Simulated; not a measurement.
# Dielectric response of CaF2 (111) films, part 5 of 6

Aim: the electronic and static ε of fluorite CaF2 (111) from films of several thicknesses in a field.

Plane-wave DFT, PBE, built-in PAW (the session's first sound run).

So far, equivalent conductor thickness p/(ε₀AE) (Å): step 6 (response with the atoms held, 6 atoms, units 2) 3.75; step 14 (9 atoms, units 3) 5.55; step 19 (12 atoms, units 4) 7.34; step 22 (12 atoms, units 4, ions relaxed) 12.0; step 27 (15 atoms, units 5) 9.14.

## (29) Field on, atoms free, 15 atoms, units 5, field -0.05 V/Å

The opposite sign, again from the field-free geometry; the difference of the two cancels what relaxes without a field.

Contents of input.yaml:

```yaml
crystal:
  lattice:
    - [3.8608030283, -2.9e-09, 0.0]
    - [-1.9304015116, 3.3435535029, 0.0]
    - [0.0, 0.0, 32.185496114]
  atoms:
    - { symbol: F, position: [0.6666666667, 0.3333333333, 0.2750386669] }
    - { symbol: Ca, position: [0.3333333333, 0.6666666667, 0.3007793866] }
    - { symbol: F, position: [0.0, 0.0, 0.3260360764] }
    - { symbol: F, position: [0.3333333333, 0.6666666667, 0.374861491] }
    - { symbol: Ca, position: [0.0, 0.0, 0.4001512383] }
    - { symbol: F, position: [0.6666666667, 0.3333333333, 0.4252997343] }
    - { symbol: F, position: [0.0, 0.0, 0.4748585111] }
    - { symbol: Ca, position: [0.6666666667, 0.3333333333, 0.4999999994] }
    - { symbol: F, position: [0.3333333333, 0.6666666667, 0.5251414884] }
    - { symbol: F, position: [0.6666666667, 0.3333333333, 0.5747002659] }
    - { symbol: Ca, position: [0.3333333333, 0.6666666667, 0.5998487615] }
    - { symbol: F, position: [0.0, 0.0, 0.6251385095] }
    - { symbol: F, position: [0.3333333333, 0.6666666667, 0.6739639242] }
    - { symbol: Ca, position: [0.0, 0.0, 0.6992206134] }
    - { symbol: F, position: [0.6666666667, 0.3333333333, 0.7249613331] }
kpoints:
  mp_grid: { grid: [12, 12, 1] }
hamiltonian:
  xc: pbe
scf:
  occupations: { method: fixed }
  convergence: { dr2_threshold: 1.0e-10 }
efield:
  axis: 3
  dipole_correction: true
  ramp_position: 0.97
  ramp_width: 0.06
  amplitude: -0.05
relax:
  f_tol: 0.0006
  max_steps: 70
output:
  write_potential: true
  write_density: true
  volumetric_format: npy
```

On the command line:

```bash
dft run input.yaml --threads 4 --pin off --max-ram 16384MiB --backend cpu --events-out ev --progress --plain --runs-dir out
```

Numbers of over 12 decimals in the logs are rounded to 6 here.

Output:

```text
[...]
Crystal: 15 atoms, lattice volume = 415.476 Å³
Basis set: ecut = 420 eV, 8195 PW (Γ), exchange–correlation on 54×54×432 points (8 copies of the dense FFT grid, shifted against one another)
Bands: 75, of which v1, the nominal top of the filled ones, is band 60 counted from 1 (59 counted from 0)
Symmetry: 6 space group operations
k-points: 19 of 144 (time reversal used)
[...]
- { symbol: Ca, position: [0.666667, 0.333333, 0.499916] }
    - { symbol: F, position: [0.333333, 0.666667, 0.525173] }
    - { symbol: F, position: [0.666667, 0.333333, 0.574729] }
    - { symbol: Ca, position: [0.333333, 0.666667, 0.599764] }
    - { symbol: F, position: [0, 0, 0.625165] }
    - { symbol: F, position: [0.333333, 0.666667, 0.673996] }
    - { symbol: Ca, position: [-1.3563673725700136e-19, 0, 0.699133] }
    - { symbol: F, position: [0.666667, 0.333333, 0.725053] }
[key lines of the parts left out:]
SCF converged after 7 iterations
Free energy (F): -17198.483677 eV
Fermi energy:    -2.448617 eV
Dipole field:    D = -0.023104 V/Å  (p = -0.053048 e·Å, saw-weighted, corrected)
```

Wall time 50 s (4 threads of Arm Neoverse V1, shared host); peak memory 1.1 GiB; 3.3 min of CPU time.

The relaxation took 3 steps and lowered the energy by 5.1e-4 eV; the largest force on the free atoms ends at 4.8e-4 eV/Å.

The dipole is -0.0530 e·Å, and the gap on the mesh 6.693 eV.

## (30) Response with the atoms relaxed, 15 atoms, units 5

This step: plane-wave DFT, PBE, built-in PAW; response to a field along the normal, atoms relaxed.

Local field over the applied field, running mean. From the potentials at -0.05 and 0.05 V/Å; running mean over 3.152 Å, taken twice. Table of local field over applied field by z:

z (Å), local field over applied field and a bar:
```
        4      0.988 ##############################
        5      0.986 ##############################
        6      0.932 ############################
        7      0.783 #######################
        8      0.501 ##############
        9      0.283 ######
       10      0.096 
       11      0.099 
       12      0.086 
       13      0.108 #
       14      0.110 #
       15      0.110 #
       16      0.107 #
       17      0.110 #
       18      0.109 #
       19      0.110 #
       20      0.088 
       21      0.099 
       22      0.097 
       23      0.228 #####
       24      0.457 ############
       25      0.727 #####################
       26      0.929 ############################
       27      0.974 #############################
       28      0.998 ##############################
```

The induced dipole is that of a conductor 14.87 Å thick.

## (31) Relaxing the film, 18 atoms, units 6

This step: plane-wave DFT, PBE, built-in PAW.

System of this step: CaF2 (111), 6 units. The cell holds 18 atoms: 12 F and 6 Ca. Its edges and angles: a = 3.861 Å, b = 3.861 Å, c = 35.338 Å, α = 90.0°, β = 90.0°, γ = 120.0°. It derives from CaF2 (fluorite CaF2). Vacuum lies along c.

The next thickness, treated alike, so that differences show the interior and the faces cancel.

Contents of input.yaml:

```yaml
crystal:
  lattice:
    - [3.86080303, 0.0, 0.0]
    - [-1.93040151, 3.3435535, 0.0]
    - [0.0, 0.0, 35.3378285838]
  atoms:
    - { symbol: F, position: [0.66666667, 0.33333333, 0.2546845791] }
    - { symbol: Ca, position: [0.33333333, 0.66666667, 0.276985981] }
    - { symbol: F, position: [0.0, 0.0, 0.2992873829] }
    - { symbol: F, position: [0.33333333, 0.66666667, 0.3438901867] }
    - { symbol: Ca, position: [0.0, 0.0, 0.3661915886] }
    - { symbol: F, position: [0.66666667, 0.33333333, 0.3884929905] }
    - { symbol: F, position: [0.0, 0.0, 0.4330957943] }
    - { symbol: Ca, position: [0.66666667, 0.33333333, 0.4553971962] }
    - { symbol: F, position: [0.33333333, 0.66666667, 0.4776985981] }
    - { symbol: F, position: [0.66666667, 0.33333333, 0.5223014019] }
    - { symbol: Ca, position: [0.33333333, 0.66666667, 0.5446028038] }
    - { symbol: F, position: [0.0, 0.0, 0.5669042057] }
    - { symbol: F, position: [0.33333333, 0.66666667, 0.6115070095] }
    - { symbol: Ca, position: [0.0, 0.0, 0.6338084114] }
    - { symbol: F, position: [0.66666667, 0.33333333, 0.6561098133] }
    - { symbol: F, position: [0.0, 0.0, 0.7007126171] }
    - { symbol: Ca, position: [0.66666667, 0.33333333, 0.723014019] }
    - { symbol: F, position: [0.33333333, 0.66666667, 0.7453154209] }
kpoints:
  mp_grid: { grid: [12, 12, 1] }
hamiltonian:
  xc: pbe
scf:
  occupations: { method: fixed }
  convergence: { dr2_threshold: 1.0e-09 }
efield:
  axis: 3
  dipole_correction: true
  ramp_position: 0.97
  ramp_width: 0.06
relax:
  f_tol: 0.003
  max_steps: 100
output:
  write_potential: true
  write_density: true
  volumetric_format: npy
```

Output:

```text
[...]
Crystal: 18 atoms, lattice volume = 456.169 Å³
Basis set: ecut = 420 eV, 8975 PW (Γ), exchange–correlation on 54×54×480 points (8 copies of the dense FFT grid, shifted against one another)
Bands: 90, of which v1, the nominal top of the filled ones, is band 72 counted from 1 (71 counted from 0)
Symmetry: 6 space group operations
[...]
- { symbol: Ca, position: [0.333333, 0.666667, 0.545456] }
    - { symbol: F, position: [0, 0, 0.568357] }
    - { symbol: F, position: [0.333333, 0.666667, 0.613494] }
    - { symbol: Ca, position: [0, 0, 0.636401] }
    - { symbol: F, position: [0.666667, 0.333333, 0.659437] }
    - { symbol: F, position: [0, 0, 0.703910] }
    - { symbol: Ca, position: [0.666667, 0.333333, 0.726904] }
    - { symbol: F, position: [0.333333, 0.666667, 0.750353] }
[key lines of the parts left out:]
SCF converged after 5 iterations
Free energy (F): -20638.290709 eV
Fermi energy:    -1.948414 eV
Dipole field:    D = 0.000000 V/Å  (p = 0.000000 e·Å, saw-weighted, corrected)
Work function:   Φ+ = 8.1519 eV   Φ− = 8.1520 eV
```

Run time: 1.9 min. Hardware: 4 threads; peak memory 1.3 GiB; 7.5 min of CPU time.

Running mean over 3.152 Å of the planar mean; the ramp of the sawtooth is left out. Electron's electrostatic potential energy less the highest filled level against z:

z (Å), electron's electrostatic potential energy less the highest filled level (eV) and a bar from the least value:
```
        4       8.15 ##############################
        5       8.15 ##############################
        6       8.13 ##############################
        7       7.50 ############################
        8       4.24 ################
        9       0.71 ###
       10      -0.10 
       11      -0.03 #
       12      -0.10 
       13      -0.22 
       14      -0.03 #
       15      -0.04 #
       16      -0.23 
       17      -0.06 #
       18      -0.03 #
       19      -0.20 
       20      -0.10 
       21      -0.02 #
       22      -0.14 
       23      -0.16 
       24      -0.04 #
       25      -0.05 #
       26       0.09 #
       27       2.93 ###########
       28       6.65 #########################
       29       8.10 ##############################
       30       8.15 ##############################
       31       8.15 ##############################
```

The relaxation took 6 steps and lowered the energy by 0.031 eV; the largest force on the free atoms ends at 1.7e-4 eV/Å.

The gap is 6.78 eV, with the valence edge 8.15 eV and the conduction edge 1.37 eV under the upper vacuum level.

## (32) The series together

Times are for 4 threads of Arm Neoverse V1, shared host. The runs compared:

| no. | units | gap by band count (eV) | ionisation energy, upper face (eV) | electron affinity, upper face (eV) | time | memory (GiB) |
| --- | --- | --- | --- | --- | --- | --- |
| 1 | 2 | 6.617 | 8.105 | 1.488 | 11 s | 0.57 |
| 2 | 3 | 6.700 | 8.134 | 1.434 | 26 s | 0.73 |
| 3 | 4 | 6.744 | 8.143 | 1.400 | 45 s | 0.90 |
| 4 | 5 | 6.766 | 8.147 | 1.382 | 73 s | 1.1 |
| 5 | 6 | 6.779 | 8.152 | 1.373 | 1.9 min | 1.3 |

The valence density, planar mean (2) oscillates, so the rows of the table below give means over windows of 1.42 Å about each position, cut where the curve ends. Its maxima inside the range that stand out by 2 % of the span (Å: e/Å³): 9.1: 0.785, 9.8: 0.747, 10.5: 0.797, 12.2: 0.797, 12.9: 0.747, 13.6: 0.785. Its minima: 9.4: 0.702, 10.1: 0.709, 11.4: 0.156, 12.6: 0.709, 13.4: 0.702.

The runs together. The valence density, planar mean by z; means over each step:

| z (Å) | 2 (e/Å³) | 3 (e/Å³) | 4 (e/Å³) | 5 (e/Å³) | 6 (e/Å³) |
| --- | --- | --- | --- | --- | --- |
| 4.97 | 3.2e-6 | 3.7e-6 | 4.0e-6 | 4.5e-6 | 4.9e-6 |
| 6.39 | 3.3e-4 | 3.8e-4 | 4.0e-4 | 4.6e-4 | 5.1e-4 |
| 7.81 | 0.0548 | 0.0641 | 0.0716 | 0.0807 | 0.0886 |
| 9.23 | 0.687 | 0.694 | 0.702 | 0.709 | 0.715 |
| 10.65 | 0.566 | 0.553 | 0.541 | 0.529 | 0.517 |
| 12.07 | 0.563 | 0.569 | 0.582 | 0.595 | 0.607 |
| 13.49 | 0.690 | 0.689 | 0.680 | 0.669 | 0.658 |
| 14.91 | 0.0568 | 0.436 | 0.436 | 0.449 | 0.459 |
| 16.33 | 3.4e-4 | 0.735 | 0.741 | 0.742 | 0.740 |
| 17.75 | 3.3e-6 | 0.187 | 0.375 | 0.364 | 0.367 |
| 19.17 | 0 | 0.00111 | 0.737 | 0.744 | 0.745 |
| 20.59 | 0 | 1.0e-5 | 0.368 | 0.420 | 0.407 |
| 22.01 | 0 | 0 | 0.00399 | 0.700 | 0.705 |

## (33) Single point on the relaxed film, 18 atoms, units 6

The next thickness, treated alike, so that differences show the interior and the faces cancel.

Contents of input.yaml:

```yaml
crystal:
  lattice:
    - [3.8608030283, -2.9e-09, 0.0]
    - [-1.9304015116, 3.3435535029, 0.0]
    - [0.0, 0.0, 35.3378285838]
  atoms:
    - { symbol: F, position: [0.6666666667, 0.3333333333, 0.2496473835] }
    - { symbol: Ca, position: [0.3333333333, 0.6666666667, 0.2730958762] }
    - { symbol: F, position: [0.0, 0.0, 0.2960900776] }
    - { symbol: F, position: [0.3333333333, 0.6666666667, 0.3405632196] }
    - { symbol: Ca, position: [0.0, 0.0, 0.3635986168] }
    - { symbol: F, position: [0.6666666667, 0.3333333333, 0.386506081] }
    - { symbol: F, position: [0.0, 0.0, 0.4316428796] }
    - { symbol: Ca, position: [0.6666666667, 0.3333333333, 0.4545439151] }
    - { symbol: F, position: [0.3333333333, 0.6666666667, 0.4774529716] }
    - { symbol: F, position: [0.6666666667, 0.3333333333, 0.5225470275] }
    - { symbol: Ca, position: [0.3333333333, 0.6666666667, 0.5454560855] }
    - { symbol: F, position: [0.0, 0.0, 0.5683571197] }
    - { symbol: F, position: [0.3333333333, 0.6666666667, 0.6134939184] }
    - { symbol: Ca, position: [0.0, 0.0, 0.6364013838] }
    - { symbol: F, position: [0.6666666667, 0.3333333333, 0.6594367801] }
    - { symbol: F, position: [0.0, 0.0, 0.7039099224] }
    - { symbol: Ca, position: [0.6666666667, 0.3333333333, 0.7269041245] }
    - { symbol: F, position: [0.3333333333, 0.6666666667, 0.750352617] }
kpoints:
  mp_grid: { grid: [12, 12, 1] }
hamiltonian:
  xc: pbe
scf:
  occupations: { method: fixed }
  convergence: { dr2_threshold: 1.0e-09 }
efield:
  axis: 3
  dipole_correction: true
  ramp_position: 0.97
  ramp_width: 0.06
output:
  eigenvalues: true
  dos: { projected: true, e_range: [-7, 7] }
  write_potential: true
  write_density: true
  volumetric_format: npy
checkpoint:
  write: end6.run
  compress: false
  write_wavefunctions: false
```

Output:

```text
[...]
Crystal: 18 atoms, lattice volume = 456.169 Å³
Basis set: ecut = 420 eV, 8975 PW (Γ)
Bands: 90, of which v1, the nominal top of the filled ones, is band 72 counted from 1 (71 counted from 0)
Symmetry: 6 space group operations
k-points: 19 of 144 (time reversal used)
[...]
k-point 1: bands = [... 68 lower, -2.1747, -2.1746, -2.1716, -2.1669, 4.9499, 4.9676, 5.5796, 6.0606, ... 14 higher]
  k-point 2: bands = [... 68 lower, -2.1938, -2.1830, -2.1341, -2.1312, 5.2696, 5.2785, 5.9706, 6.3528, ... 14 higher]
  k-point 18: bands = [... 68 lower, -2.1781, -2.1781, -2.0036, -2.0036, 6.4490, 6.4490, 6.4679, 6.4862, ... 14 higher]
[key lines of the parts left out:]
SCF converged after 9 iterations
Free energy (F): -20638.291518 eV
Fermi energy:    -1.948286 eV
Dipole field:    D = 0.000000 V/Å  (p = 0.000000 e·Å, saw-weighted, corrected)
Work function:   Φ+ = 8.1520 eV   Φ− = 8.1521 eV
```

Elapsed: 35 s, on 4 threads; peak memory 1.5 GiB; 2.3 min of CPU time.

Running mean over 3.152 Å of the planar mean; the ramp of the sawtooth is left out. The electron's electrostatic potential energy less the highest filled level by z:

z (Å), electron's electrostatic potential energy less the highest filled level (eV) and a bar from the least value:
```
        4       8.15 ##############################
        5       8.15 ##############################
        6       8.13 ##############################
        7       7.50 ############################
        8       4.24 ################
        9       0.71 ###
       10      -0.10 
       11      -0.03 #
       12      -0.10 
       13      -0.22 
       14      -0.03 #
       15      -0.04 #
       16      -0.23 
       17      -0.06 #
       18      -0.03 #
       19      -0.20 
       20      -0.10 
       21      -0.02 #
       22      -0.14 
       23      -0.16 
       24      -0.04 #
       25      -0.05 #
       26       0.09 #
       27       2.93 ###########
       28       6.65 #########################
       29       8.10 ##############################
       30       8.15 ##############################
       31       8.15 ##############################
```

The gap is 6.78 eV, with the valence edge 8.15 eV and the conduction edge 1.37 eV under the upper vacuum level.

## (34) Atoms held, 18 atoms, units 6, field 0.05 V/Å

Changes to input.yaml since step 33:

```diff
@@ -30,3 +30,3 @@
   occupations: { method: fixed }
-  convergence: { dr2_threshold: 1.0e-09 }
+  convergence: { dr2_threshold: 1.0e-10 }
 efield:
@@ -36,5 +36,4 @@
   ramp_width: 0.06
+  amplitude: 0.05
 output:
-  eigenvalues: true
-  dos: { projected: true, e_range: [-7, 7] }
   write_potential: true
@@ -42,5 +41 @@
   volumetric_format: npy
-checkpoint:
-  write: end6.run
-  compress: false
-  write_wavefunctions: false
```

Output:

```text
[...]
Crystal: 18 atoms, lattice volume = 456.169 Å³
Basis set: ecut = 420 eV, 8975 PW (Γ)
Bands: 90, of which v1, the nominal top of the filled ones, is band 72 counted from 1 (71 counted from 0)
Symmetry: 6 space group operations
k-points: 19 of 144 (time reversal used)
[...]
k-point 0: bands = [... 68 lower, -2.3110, -2.0444, -1.9897, -1.9897, 4.6161, 5.0553, 5.4258, 5.9063, ... 14 higher]
  k-point 1: bands = [... 68 lower, -2.2988, -2.0262, -1.9986, -1.9946, 4.7286, 5.1774, 5.5650, 6.0189, ... 14 higher]
  k-point 2: bands = [... 68 lower, -2.2804, -2.0284, -2.0253, -1.9494, 5.0366, 5.5036, 5.9508, 6.3174, ... 14 higher]
  k-point 18: bands = [... 68 lower, -2.1782, -2.0607, -2.0094, -1.8218, 6.3395, 6.3749, 6.4667, 6.5260, ... 14 higher]
[key lines of the parts left out:]
SCF converged after 13 iterations
Free energy (F): -20638.292493 eV
Fermi energy:    -1.776418 eV
Dipole field:    D = 0.015464 V/Å  (p = 0.038983 e·Å, saw-weighted, corrected)
```

Elapsed: 39 s, on 4 threads; peak memory 1.5 GiB; 2.6 min of CPU time.

The dipole is 0.0390 e·Å, and the gap on the mesh 6.392 eV.

## (35) Atoms held, 18 atoms, units 6, field -0.05 V/Å

Changes to input.yaml since step 34:

```diff
@@ -36,3 +36,3 @@
   ramp_width: 0.06
-  amplitude: 0.05
+  amplitude: -0.05
 output:
```

Output:

```text
[...]
Crystal: 18 atoms, lattice volume = 456.169 Å³
Basis set: ecut = 420 eV, 8975 PW (Γ)
Bands: 90, of which v1, the nominal top of the filled ones, is band 72 counted from 1 (71 counted from 0)
Symmetry: 6 space group operations
k-points: 19 of 144 (time reversal used)
[...]
k-point 0: bands = [... 68 lower, -2.3110, -2.0444, -1.9897, -1.9897, 4.6160, 5.0553, 5.4258, 5.9063, ... 14 higher]
  k-point 1: bands = [... 68 lower, -2.2988, -2.0262, -1.9986, -1.9946, 4.7286, 5.1774, 5.5650, 6.0189, ... 14 higher]
  k-point 2: bands = [... 68 lower, -2.2804, -2.0284, -2.0253, -1.9494, 5.0366, 5.5036, 5.9508, 6.3174, ... 14 higher]
  k-point 18: bands = [... 68 lower, -2.1782, -2.0607, -2.0094, -1.8218, 6.3395, 6.3749, 6.4667, 6.5260, ... 14 higher]
[key lines of the parts left out:]
SCF converged after 13 iterations
Free energy (F): -20638.292493 eV
Fermi energy:    -1.776417 eV
Dipole field:    D = -0.015463 V/Å  (p = -0.038983 e·Å, saw-weighted, corrected)
```

Wall time 39 s (4 threads); peak memory 1.5 GiB; 2.6 min of CPU time.

The dipole is -0.0390 e·Å, and the gap on the mesh 6.392 eV.

## (36) Response with the atoms held, 18 atoms, units 6

This step: plane-wave DFT, PBE, built-in PAW; response to a field along the normal, atoms held.

Local field over the applied field, running mean. From the potentials at -0.05 and 0.05 V/Å; running mean over 3.152 Å, taken twice. The local field over applied field by z:

```
z (Å)  local field over applied field
    4                           0.967
    5                           0.992
    6                           0.953
    7                           0.856
    8                           0.709
    9                           0.564
   10                           0.473
   11                           0.440
   12                           0.438
   13                           0.440
   14                           0.441
   15                           0.442
   16                           0.442
   17                           0.442
   18                           0.442
   19                           0.442
   20                           0.442
   21                           0.442
   22                           0.440
   23                           0.439
   24                           0.438
   25                           0.457
   26                           0.526
   27                           0.656
   28                           0.810
   29                           0.927
   30                           0.984
   31                           0.998
```

The induced dipole is that of a conductor 10.93 Å thick.

## (37) Electronic ε from the series

This step: plane-wave DFT, PBE, built-in PAW; permittivity from the thickness series, atoms held.

Each added layer adds t(1 − 1/ε) to the dipole term, so the slope against thickness gives ε without a choice of where the film ends.

Numbers from this step:

```
slope                : 0.5582
intercept of the fit : 1.051 Å
ε of the interior    : 2.263
```

Table of equivalent conductor thickness by distance between the outer atoms:

| distance between the outer atoms (Å) | equivalent conductor thickness (Å) |
| --- | --- |
| 4.84 | 3.75 |
| 8.05 | 5.55 |
| 11.27 | 7.34 |
| 14.48 | 9.13 |
| 17.69 | 10.9 |

By hand, from the thinnest and the thickest film: slope = (10.929 − 3.754) / (17.694 − 4.838) = 0.558, so ε = 1/(1 − 0.558) = 2.26.

## (38) Static ε from the series

This step: plane-wave DFT, PBE, built-in PAW; permittivity from the thickness series, atoms relaxed.

The same fit for the relaxed films. The nearer its slope lies to 1, the more ε hangs on small errors.

This step gave:

| Quantity | Value |
| --- | --- |
| slope | 0.8906 |
| intercept of the fit | 1.975 Å |
| ε of the interior | 9.143 |

Table of equivalent conductor thickness by distance between the outer atoms:

```
distance between the outer atoms (Å)  equivalent conductor thickness (Å)
                                4.84                                6.29
                               11.27                                12.0
                               14.48                                14.9
```

By hand, from the thinnest and the thickest film: slope = (14.872 − 6.286) / (14.481 − 4.840) = 0.891, so ε = 1/(1 − 0.891) = 9.14. One nm of such a film has the capacitance of 3.9/9.14 = 0.43 nm of SiO₂ (its equivalent oxide thickness).

(Part 5 of 6 ends here.)

[Logs are printed without paths, hosts, clocks, repeated set-up lines and the standing remarks that a program may print on its own settings, such as how far it seeks lower states.]

[Hosts, paths, dates, database ids (printed as entryN), source tags and the programs' standing remarks are cut or masked in the printed files.]

[Maps of the electrostatic potential energy from the program leave out the sawtooth potential of an applied field or a dipole correction, so their vacuum need not be flat; planar profiles and work functions include it.]
